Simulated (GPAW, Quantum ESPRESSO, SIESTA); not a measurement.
# fcc Pt: pressure against volume, fitted and tested on a withheld row

System: fcc Pt, 1 Pt in the cell, space group Fm-3m.

Method: Kohn-Sham DFT, PBE, GBRV 1.5 ultrasoft pseudopotentials, plane waves (Quantum ESPRESSO 7.5). Settings shared by all rows: setting pp gbrv-pbe-1.5, setting xc PBE, setting ecut 45, setting ecutrho 270, setting stress on, setting alpha 0.3, setting mix plain, setting width 0.1, setting sym 1, setting ε 1.00e-8, setting k (13, 13, 13), 13×13×13 k-mesh.

Each row is one run; the cell is scaled evenly and the fractional positions agree within 0.0002.

The table, with one value held back (times on 2 MPI ranks of Arm Neoverse V2, shared host):

| volume (Å³/atom) | pressure (GPa) | time |
| --- | --- | --- |
| 14.391 | 25.03 | 4.3 s |
| 14.704 | 17.31 | 4.3 s |
| 15.017 | 10.51 | 4.4 s |
| 15.33 | ? | 4.4 s |
| 15.643 | -0.73 | 4.4 s |
| 15.956 | -5.34 | 4.4 s |
| 16.268 | -9.38 | 4.4 s |
| 16.581 | -12.92 | 4.5 s |
| 16.894 | -16.00 | 4.5 s |

**Question.** What pressure should the row at volume = 15.33 Å³/atom hold? Fit a suitable law to the other rows.

**Law.** The bulk modulus is B = −dP/d ln V, and it changes with volume, so the pressure is fitted as a parabola in u = ln(V/15.643). In symbols, P = c0 + c1 u + c2 u², with pressure in GPa.

**Fit.** Least squares on 8 rows gives c0 = -0.72283, c1 = -250.094 and c2 = 686.233.

| volume (Å³/atom) | u | computed | fit | computed − fit |
| --- | --- | --- | --- | --- |
| 14.391 | -0.083421 | 25.03 | 24.916 | 0.114 |
| 14.704 | -0.061904 | 17.31 | 17.389 | -0.079 |
| 15.017 | -0.040841 | 10.51 | 10.636 | -0.126 |
| 15.643 | 0 | -0.73 | -0.723 | -0.007 |
| 15.956 | 0.019811 | -5.34 | -5.408 | 0.068 |
| 16.268 | 0.039176 | -9.38 | -9.467 | 0.087 |
| 16.581 | 0.058234 | -12.92 | -12.960 | 0.040 |
| 16.894 | 0.076935 | -16.00 | -15.902 | -0.098 |

At V = 15.643, where u = 0, the slope gives B = −dP/d ln V = 250 GPa. The fit crosses zero pressure at u = -0.00287, V = 15.6 Å³/atom.

The printed pressures lie about 0.5 GPa under −dE/dV of the same runs, a sign of an unconverged basis, so the zero of this fit need not be the minimum of the energy.

**Prediction.** At volume = 15.33 Å³/atom, u = -0.020212, so the law predicts 4.612 GPa. The computed value is 4.52 GPa, 0.092 below the prediction. The row lies between fitted rows, so this is an interpolation. The miss is about equal to the rms residual of the fit, 0.086.

[Hosts, paths, dates, database ids (printed as entryN), source tags and the programs' standing remarks are cut or masked in the printed files.]
